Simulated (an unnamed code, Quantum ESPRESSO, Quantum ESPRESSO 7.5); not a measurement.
# 1T-TiS2, 2 layers, AB stacking: capacitance across a vacuum gap

Aim: potential against charge for 1T-TiS2, 2 layers, AB stacking facing a metal electrode, and the capacitance that follows.

Main program and level: Quantum ESPRESSO 7.5; plane-wave DFT, PBE, GBRV ultrasoft pseudopotentials (geometry by the unnamed code with PAW datasets; geometry under PBE-D3(BJ)).

## 1. Starting point

The cell holds 6 atoms: 4 S and 2 Ti. Cell: a = 3.410 Å, b = 3.410 Å, c = 25.528 Å, α = 90.0°, β = 90.0°, γ = 120.0°. It derives from TiS2. Vacuum lies along c.

## 2. Geometry from the unnamed code

A relaxation in the unnamed code fixes the structure of this slab for the runs on it.

File input.yaml:

```yaml
crystal:
  lattice:
    - [3.41, 0.0, 0.0]
    - [-1.705, 2.9531466269, 0.0]
    - [0.0, 0.0, 25.5277657845]
  atoms:
    - { symbol: S, position: [0.6666666667, 0.3333333333, 0.3133842604] }
    - { symbol: Ti, position: [0.0, 0.0, 0.3743743783] }
    - { symbol: S, position: [0.3333333333, 0.6666666667, 0.4353644963] }
    - { symbol: S, position: [0.0, 0.0, 0.5646355037] }
    - { symbol: Ti, position: [0.3333333333, 0.6666666667, 0.6256256217] }
    - { symbol: S, position: [0.6666666667, 0.3333333333, 0.6866157396] }
kpoints:
  mp_grid: { grid: [12, 12, 1] }
hamiltonian:
  xc: pbe
  dispersion: d3bj
scf:
  occupations: { method: fermi_dirac, width: 0.05 }
  convergence: { dr2_threshold: 1.0e-08 }
efield:
  axis: 3
  dipole_correction: true
  ramp_position: 0.97
  ramp_width: 0.04
relax:
  f_tol: 0.01
  cell: { fix: [c, alpha, beta] }
output:
  write_potential: true
  write_density: true
  volumetric_format: npy
```

Run with:

```console
> dft run input.yaml --threads 4 --pin off --max-ram 8192MiB --backend cpu --events-out ev --progress --plain --runs-dir out
```

Numbers of over 12 decimals in the logs are rounded to 6 here.

Log:

```text
Warning: relax.cell: scf.convergence.dr2_threshold = 1e-8 eV is looser than the 6e-10 eV advised for a relaxation that steers and ends on the stress (1e-10 eV for each atom of the cell: 6). What an SCF threshold leaves in a stress goes as its square root, and in the free energy as the threshold itself, and one threshold admits the most on a small cell: [figures from the program's tests cut] Set scf.convergence.dr2_threshold to 6e-10 eV or tighter. The threshold is an SCF's pass mark: one that does not reach it within its budget of iterations ends unconverged, or closes short of it on a stop that the run arms, and scf.convergence.dr2_threshold's page says what that costs each kind of run
Engine: dft, aarch64-unknown-linux-gnu
Pseudopotentials: kind: paw
Pseudopotential: S, paw, valence charge 6, recommended cutoff 420 eV (normal), S.paw
Pseudopotential: Ti, paw, valence charge 12, recommended cutoff 420 eV (normal), Ti.paw
Functional definition: PBE
  parameter kappa = 0.804
  parameter beta = 0.066725
  exchange = pbe_x(kappa = kappa, mu = beta*pi^2/3)
  correlation = pbe_c(beta = beta)
Crystal: 6 atoms, lattice volume = 257.070 Å³
Basis set: ecut = 420 eV, 5005 PW (Γ), exchange–correlation on 48×48×360 points (8 copies of the dense FFT grid, shifted against one another)
Bands: 30, of which v1, the nominal top of the filled ones, is band 24 counted from 1 (23 counted from 0)
Symmetry: 6 space group operations
k-points: 19 of 144 (time reversal used)
Non-local potential: S, projectors of the file, l = 0: 2, l = 1: 2, l = 2: 2
Non-local potential: Ti, projectors of the file, l = 0: 3, l = 1: 2, l = 2: 3, l = 3: 1
PAW form: soft (Blöchl's): semilocal exchange-correlation on the pseudo side does not see the compensation charge
PAW one-centre angular grid: S, 110 points (default); XC on 64 Gauss nodes
PAW one-centre angular grid: Ti, 590 points (default); XC on 64 Gauss nodes
Initial density: superposition of atomic densities (neutral atoms: chi_scale 0, normalization atom), corrected by the library's trained network
Initial wavefunctions: pseudopotential atomic-orbital guess
Functional: x = pbe(κ = 0.804, μ = 0.219515), c = pbe(β = 0.066725)
SCF iter   1: F=—  HF=-8616.770125 eV  |F-HF|=—  |Δ(HF+E_count)|=         —  Δρ=1.41e-3  dr2=1.20e-2  ethr=1.77e-3  p=0.001 e·Å  D=5.22e-4 V/Å  ΔV_dip=-0.01 eV  dr2_dipole=5.05e-5  V_vac-E_F(+/−)=5.96/5.98 eV  ⟨swp⟩=6.6  Hψ=2639  notcnv=0
efield: sawtooth ramp at fractional position 0.9700 (set: `efield.ramp_position`, or a place that a band, a saddle search or an elastic batch's reference lends), width 0.0400; the density the first Hamiltonian is built on has a dipole p = 0.001 e·Å; the dipole correction subtracts the counter field D = 5.22e-4 V/Å, which shifts the + side's vacuum level by -0.01 eV against the − side's; the planar-averaged density in the ramp window peaks in size at 5.4e-5 e/Å³
preconditioner: auto → LDOS  [metal: Δε(μ)=0.052 eV  Ē_g=6.196 eV  σ=0.050 eV  W_gap=0.25  n_scr=16 (ndim 8)  ℏωp=13.1 eV  f_vac=0.498  D(μ)=1.36/eV (n_scr^D=6)  β→1.0]
SCF iter   2: F=—  HF=-8616.778044 eV  |F-HF|=—  |Δ(HF+E_count)|=   7.92e-3  Δρ=2.40e-3  dr2=4.78e-2  ethr=2.50e-5  p=-0.000 e·Å  D=-2.23e-4 V/Å  ΔV_dip=0.01 eV  dr2_dipole=2.82e-5  V_vac-E_F(+/−)=6.04/6.03 eV  ⟨swp⟩=3.1  Hψ=1423  notcnv=0
SCF iter   3: F=—  HF=-8616.773672 eV  |F-HF|=—  |Δ(HF+E_count)|=   4.37e-3  Δρ=3.89e-4  dr2=9.62e-4  ethr=2.50e-5  p=-0.000 e·Å  D=-5.73e-6 V/Å  ΔV_dip=0.00 eV  dr2_dipole=1.06e-8  V_vac-E_F(+/−)=5.92/5.92 eV  ⟨swp⟩=2.0  Hψ=909  notcnv=0
SCF iter   4: F=—  HF=-8616.773611 eV  |F-HF|=—  |Δ(HF+E_count)|=   6.11e-5  Δρ=1.14e-4  dr2=2.45e-4  ethr=2.00e-6  p=0.000 e·Å  D=2.01e-5 V/Å  ΔV_dip=-0.00 eV  dr2_dipole=1.69e-7  V_vac-E_F(+/−)=5.92/5.92 eV  ⟨swp⟩=2.0  Hψ=777  notcnv=0
SCF iter   5: F=—  HF=-8616.773590 eV  |F-HF|=—  |Δ(HF+E_count)|=   2.12e-5  Δρ=2.95e-5  dr2=6.21e-6  ethr=5.11e-7  p=0.000 e·Å  D=9.64e-9 V/Å  ΔV_dip=-0.00 eV  dr2_dipole=2.02e-12  V_vac-E_F(+/−)=5.93/5.93 eV  ⟨swp⟩=2.1  Hψ=783  notcnv=0
SCF iter   6: F=—  HF=-8616.773296 eV  |F-HF|=—  |Δ(HF+E_count)|=   2.94e-4  Δρ=5.31e-6  dr2=5.86e-8  ethr=1.29e-8  p=-0.000 e·Å  D=-3.56e-6 V/Å  ΔV_dip=0.00 eV  dr2_dipole=2.33e-9  V_vac-E_F(+/−)=5.93/5.93 eV  ⟨swp⟩=2.0  Hψ=844  notcnv=0
SCF iter   7: F=-8616.773296 eV  HF=-8616.773296 eV  |F-HF|=6.20e-8  |Δ(HF+E_count)|=   2.21e-7  Δρ=2.12e-6  dr2=9.09e-9  ethr=2.08e-11  p=0.000 e·Å  D=7.77e-7 V/Å  ΔV_dip=-0.00 eV  dr2_dipole=6.86e-11  V_vac-E_F(+/−)=5.93/5.93 eV  ⟨swp⟩=9.6  Hψ=3955  notcnv=0
SCF 1 converged in 7 iterations: F = -8616.773296 eV  dr2 = 9.09e-9
  greatest PAW one-centre occupation: 0.999 electrons in one spin orbital (limit 2), on the Ti atom at site 4 (counted from 0), in its partial waves of l = 0
relax step   1: F+E_penalty+E_count = -8616.77329601 eV  Δ(F+E_penalty+E_count) = +0.000e0 eV  max|allowed force component| = 1.563e0 eV/Å  Δτ_max = 0.0000 Å  P = -4.397 GPa  Ω = 257.070 Å³  fix = [c, alpha, beta]  reactions: c -6.386 GPa  (7 SCF iters, accepted)
Crystal: 6 atoms, lattice volume = 255.771 Å³
Basis set: ecut = 420 eV, 4981 PW (Γ), exchange–correlation on 48×48×360 points (8 copies of the dense FFT grid, shifted against one another)
Initial density: handed on by an earlier stage of this run
Initial wavefunctions: those handed on with the density
iter 1 solved again at ethr=1.12e-3 eV; its pass at ethr=3.10e-3 eV (dr2=5.35e-1 eV) is discarded
SCF iter   1: F=—  HF=-8617.289917 eV  |F-HF|=—  |Δ(HF+E_count)|=         —  Δρ=9.13e-3  dr2=5.97e-1  ethr=1.12e-3  p=0.000 e·Å  D=2.10e-6 V/Å  ΔV_dip=-0.00 eV  dr2_dipole=7.57e-11  V_vac-E_F(+/−)=5.99/5.99 eV  ⟨swp⟩=1.0  Hψ=3237  notcnv=0
efield: sawtooth ramp at fractional position 0.9700 (set: `efield.ramp_position`, or a place that a band, a saddle search or an elastic batch's reference lends), width 0.0400; the density the first Hamiltonian is built on has a dipole p = 0.000 e·Å; the dipole correction subtracts the counter field D = 2.10e-6 V/Å, which shifts the + side's vacuum level by -0.00 eV against the − side's; the planar-averaged density in the ramp window peaks in size at 2.1e-6 e/Å³
preconditioner: auto → LDOS  [insulator: Δε(μ)=0.437 eV  Ē_g=6.408 eV  σ=0.050 eV  W_gap=0.66  n_scr=16 (ndim 8)  ℏωp=13.1 eV  f_vac=0.519  D(μ)=0.89/eV (n_scr^D=6)  ε∞_Penn≈5.2  β→1.0]
[...]
relax step   3: F+E_penalty+E_count = -8617.27966235 eV  Δ(F+E_penalty+E_count) = -7.832e-2 eV  max|allowed force component| = 5.027e-2 eV/Å  Δτ_max = 0.1914 Å  P = -0.328 GPa  Ω = 251.278 Å³  energy of the carried Pulay correction = +1.290e-4 eV  fix = [c, alpha, beta]  reactions: c -0.456 GPa  (10 SCF iters, accepted)
[...]
relax step   4: F+E_penalty+E_count = -8617.28725170 eV  Δ(F+E_penalty+E_count) = -7.589e-3 eV  max|allowed force component| = 1.415e-1 eV/Å  Δτ_max = 0.1967 Å  P = +0.073 GPa  Ω = 249.258 Å³  energy of the carried Pulay correction = +1.748e-4 eV  fix = [c, alpha, beta]  reactions: c +0.033 GPa  (10 SCF iters, accepted)
[...]
relax step   5: F+E_penalty+E_count = -8617.29322283 eV  Δ(F+E_penalty+E_count) = -5.971e-3 eV  max|allowed force component| = 1.853e-2 eV/Å  Δτ_max = 0.1018 Å  P = -0.025 GPa  Ω = 250.267 Å³  energy of the carried Pulay correction = +1.519e-4 eV  fix = [c, alpha, beta]  reactions: c -0.076 GPa  (11 SCF iters, accepted)
[...]
relax step   6: F+E_penalty+E_count = -8617.29416012 eV  Δ(F+E_penalty+E_count) = -9.373e-4 eV  max|allowed force component| = 4.809e-3 eV/Å  Δτ_max = 0.0240 Å  P = -0.010 GPa  Ω = 250.260 Å³  energy of the carried Pulay correction = +1.520e-4 eV  fix = [c, alpha, beta]  reactions: c -0.032 GPa  (8 SCF iters, accepted)
Initial wavefunctions: pseudopotential atomic-orbital guess (no wavefunctions were taken with the density)
iter 1 solved again at ethr=1.34e-6 eV; its pass at ethr=3.10e-3 eV (dr2=6.45e-4 eV) is discarded
SCF iter   1: F=—  HF=-8617.294248 eV  |F-HF|=—  |Δ(HF+E_count)|=         —  Δρ=1.25e-5  dr2=6.22e-8  ethr=1.34e-6  p=0.000 e·Å  D=4.30e-7 V/Å  ΔV_dip=-0.00 eV  dr2_dipole=5.32e-11  V_vac-E_F(+/−)=5.82/5.82 eV  ⟨swp⟩=3.7  Hψ=4221  notcnv=0
efield: sawtooth ramp at fractional position 0.9700 (set: `efield.ramp_position`, or a place that a band, a saddle search or an elastic batch's reference lends), width 0.0400; the density the first Hamiltonian is built on has a dipole p = 0.000 e·Å; the dipole correction subtracts the counter field D = 4.30e-7 V/Å, which shifts the + side's vacuum level by -0.00 eV against the − side's; the planar-averaged density in the ramp window peaks in size at 3.7e-7 e/Å³
eigensolver tolerance schedule: the retry pair's looser diagonalisation over-reported the residual by 10365.00 of it (diagonalisation noise at an unbounded share of the residual, at the tolerance the schedule requests for it); recorded, not acted on — ethr = c·dr2/N_el stays at c = 1.0e-1
preconditioner: auto → LDOS  [metal: Δε(μ)=0.052 eV  Ē_g=6.582 eV  σ=0.050 eV  W_gap=0.25  n_scr=16 (ndim 8)  ℏωp=13.3 eV  f_vac=0.529  D(μ)=0.74/eV (n_scr^D=4)  β→1.0]
SCF iter   2: F=—  HF=-8617.293985 eV  |F-HF|=—  |Δ(HF+E_count)|=   2.64e-4  Δρ=5.01e-6  dr2=1.46e-7  ethr=1.30e-10  p=-0.000 e·Å  D=-2.09e-6 V/Å  ΔV_dip=0.00 eV  dr2_dipole=1.02e-10  V_vac-E_F(+/−)=5.83/5.83 eV  ⟨swp⟩=4.1  Hψ=1742  notcnv=0
SCF iter   3: F=—  HF=-8617.293985 eV  |F-HF|=—  |Δ(HF+E_count)|=  6.44e-10  Δρ=5.29e-6  dr2=1.95e-7  ethr=1.30e-10  p=0.000 e·Å  D=2.91e-7 V/Å  ΔV_dip=-0.00 eV  dr2_dipole=7.94e-11  V_vac-E_F(+/−)=5.83/5.83 eV  ⟨swp⟩=2.2  Hψ=933  notcnv=0
SCF iter   4: F=—  HF=-8617.293985 eV  |F-HF|=—  |Δ(HF+E_count)|=   1.69e-8  Δρ=1.39e-6  dr2=1.24e-8  ethr=1.30e-10  p=0.000 e·Å  D=3.05e-7 V/Å  ΔV_dip=-0.00 eV  dr2_dipole=1.82e-11  V_vac-E_F(+/−)=5.83/5.83 eV  ⟨swp⟩=2.0  Hψ=766  notcnv=0
SCF iter   5: F=-8617.293985 eV  HF=-8617.293985 eV  |F-HF|=3.12e-9  |Δ(HF+E_count)|=  8.89e-10  Δρ=4.23e-7  dr2=3.41e-9  ethr=2.08e-11  p=-0.000 e·Å  D=-2.13e-7 V/Å  ΔV_dip=0.00 eV  dr2_dipole=3.90e-12  V_vac-E_F(+/−)=5.82/5.82 eV  ⟨swp⟩=10.3  Hψ=3889  notcnv=0
SCF 7 converged in 5 iterations: F = -8617.293985 eV  dr2 = 3.41e-9
relax step   7: F+E_penalty+E_count = -8617.29398454 eV  Δ(F+E_penalty+E_count) = +1.756e-4 eV  max|allowed force component| = 4.843e-3 eV/Å  Δτ_max = 0.0000 Å  P = -0.009 GPa  Ω = 250.260 Å³  fix = [c, alpha, beta]  reactions: c -0.031 GPa  stress off target by 1.68e-3 GPa on what of the cell is left free  SCF on the basis re-selected at this cell (its energy is not comparable with the rows above)  (5 SCF iters)
basis re-selected at this cell: Δ(F+E_penalty+E_count) = +1.756e-4 eV, ΔP = +0.001 GPa vs the last step (what re-selecting the basis moved, of the pressure what is left beyond the Pulay correction that the steps carried, after the strain that the cell walked since its last selection, with what the two solves' SCF thresholds leave and, on support functions, any second-order correction that the steps lacked; it is no m [...]
SCF converged after 5 iterations
Free energy (F): -8617.293985 eV
Harris-Foulkes:  -8617.293985 eV  (|F-HF|=3.12e-9)
Internal energy: -8617.287787 eV  (E = F + TS)
E sigma→0 (E₀):  -8617.290886 eV
Entropy (-TS):   -0.006198 eV (-1.033 meV/atom)
Fermi energy:    0.395570 eV
Dipole field:    D = 0.000002 V/Å  (p = 0.000003 e·Å, saw-weighted, corrected)
Work function:   Φ+ = 5.8251 eV   Φ− = 5.8251 eV
Levels:          The Fermi level and band energies are counted from a zero that moves with the ramp; work functions are not
--- Per-component energies (eV) ---
  E_band       = -782.505966
  E_kinetic    = 972.526133
  E_local      = -33179.437396  (includes V_loc(G=0)·N_el)
  E_nonlocal   = 125.570433
  E_hartree    = 16126.246077
  E_xc         = -585.496494
  E_vxc        = -596.370708  (∫ρ·V_xc dr)
  E_paw        = -4493.795579  (= ΣΔE_a)
  E_vpaw       = -357.292605  (= ΣTr[D̂ρ^β])
  E_aug_tail   = 0.000265  (compensation charges beyond the density's cutoff)
  E_efield     = 0.000000  (sawtooth field / dipole correction)
  E_vefield    = -0.000027  (∫n·V_field dr)
  E_ewald      = 12419.077669
  E_disp       = -1.978896  (pairwise vdW)
  E_smearing   = -0.006198  (= −TS)
  E_closure    = 0.000000  (closes the sum)
  Σ components = -8617.293985   (vs F -8617.293985, Δ=0.00e0)
--- Forces (eV/Å), atoms counted from 1 ---
  atom   1  S      0.00000000    -0.00000000     0.00101546
  atom   2  Ti     0.00000000     0.00000000     0.00262942
  atom   3  S      0.00000000     0.00000000     0.00484037
  atom   4  S      0.00000000    -0.00000000    -0.00484328
  atom   5  Ti     0.00000000    -0.00000000    -0.00262822
  atom   6  S      0.00000000     0.00000000    -0.00101598
  max |Σ_I F_I| component: 2.24e-6 eV/Å
--- Stress (GPa, compression-positive) ---
        0.001681       0.000000       0.000000
        0.000000       0.001681      -0.000000
        0.000000      -0.000000      -0.031201
  P = ⅓ Tr σ = -0.0093 GPa (-0.093 kbar)
--- Band table (eV; the first three rows and the last of 19) ---
  k-point 0: bands = [... 20 lower, 0.5116, 0.5116, 0.5880, 0.5880, 0.9589, 0.9589, 0.9636, 0.9636, ... 2 higher]
  k-point 1: bands = [... 20 lower, -0.2069, -0.1426, 0.0972, 0.1647, 1.1102, 1.1462, 1.3457, 1.3813, ... 2 higher]
  k-point 2: bands = [... 20 lower, -0.8041, -0.4013, -0.3271, -0.2285, 1.0033, 1.0825, 1.7695, 1.8168, ... 2 higher]
  k-point 18: bands = [... 20 lower, -2.0085, -1.9836, -1.8229, -1.8229, 1.7205, 1.7205, 2.0674, 2.1397, ... 2 higher]
--- Relaxed structure (6 steps of the walk, 6 accepted, 1 SCFs on fresh bases) ---
  F+E_penalty+E_count = -8617.29398454 eV   max|allowed force component| = 4.843e-3 eV/Å   (the final SCF, on the basis selected at the relaxed cell)
  cell:  # Å, volume = 250.2598 Å³
    - [3.364525, -1.6829053975003797e-18, 0]
    - [-1.682263, 2.913764, 0]
    - [0, 0, 25.5277657845]
  atoms:
    - { symbol: S, position: [0.666667, 0.333333, 0.329671] }
    - { symbol: Ti, position: [3.1958089504042365e-18, 0, 0.385910] }
    - { symbol: S, position: [0.333333, 0.666667, 0.441846] }
    - { symbol: S, position: [-1.7956699968530293e-18, 0, 0.558154] }
    - { symbol: Ti, position: [0.333333, 0.666667, 0.614090] }
    - { symbol: S, position: [0.666667, 0.333333, 0.670329] }
```

The job ended after 23 s (4 threads of Arm Neoverse V2, shared host; peak memory 0.57 GiB).

The steps of the relaxation:

```
step  energy less that of the first step (eV)  largest force component (eV/Å)  pressure (GPa)  volume (Å³)
   1                                   0.0000                          1.5634           -4.40       257.07
   2                                  -0.4281                          0.4913            0.35       255.77
   3                                  -0.5064                          0.0503           -0.33       251.28
   4                                  -0.5140                          0.1415            0.07       249.26
   5                                  -0.5199                          0.0185           -0.03       250.27
   6                                  -0.5209                          0.0048           -0.01       250.26
  7*                                  -0.5207                          0.0048           -0.01       250.26
```

Relaxation steps marked * repeat the geometry before them on a plane-wave basis chosen anew for their cell, so energy and pressure can jump there.

Forces are held to the 6 operations that the run works with; a distortion that breaks them can't arise in this run.

```
cell as run  before  after  change
      a (Å)   3.410  3.365  -1.3 %
      b (Å)   3.410  3.365  -1.3 %
```

The atoms that moved most (Å, along periodic axes as changes of fractional coordinates times the final cell, across vacuum about the mean position):

```
atom     dx     dy      dz  length
  S6  0.000  0.000  -0.416   0.416
  S1  0.000  0.000   0.416   0.416
 Ti2  0.000  0.000   0.294   0.294
 Ti5  0.000  0.000  -0.294   0.294
  S3  0.000  0.000   0.165   0.165
  S4  0.000  0.000  -0.165   0.165
```

Final coordinates:

```xyz
6
Lattice="3.3645 0.0000 0.0000 -1.6823 2.9138 0.0000 0.0000 0.0000 25.5278" Properties=species:S:1:pos:R:3
S     1.6823    0.9713    8.4158
Ti    0.0000    0.0000    9.8514
S     0.0000    1.9425   11.2793
S     0.0000    0.0000   14.2484
Ti    0.0000    1.9425   15.6764
S     1.6823    0.9713   17.1120
```

Numbers from this step:

- free energy: -8617.2940 eV
- energy at zero smearing: -8617.2909 eV
- smearing term TS: 0.006198 eV
- Fermi energy: 0.3956 eV
- symmetry operations: 6
- work function of the upper face: 5.825 eV
- work function of the lower face: 5.825 eV
- dipole along the normal: 2.99e-6 e·Å

[end of part 1 of 5]

[Logs are printed without paths, hosts, clocks, repeated set-up lines and the standing remarks that a program may print on its own settings, such as how far it seeks lower states.]

[Hosts, paths, dates, database ids (printed as entryN), source tags and the programs' standing remarks are cut or masked in the printed files.]

[Maps of the electrostatic potential energy from the unnamed code leave out the sawtooth potential of an applied field or a dipole correction, so their vacuum need not be flat; planar profiles and work functions include it.]
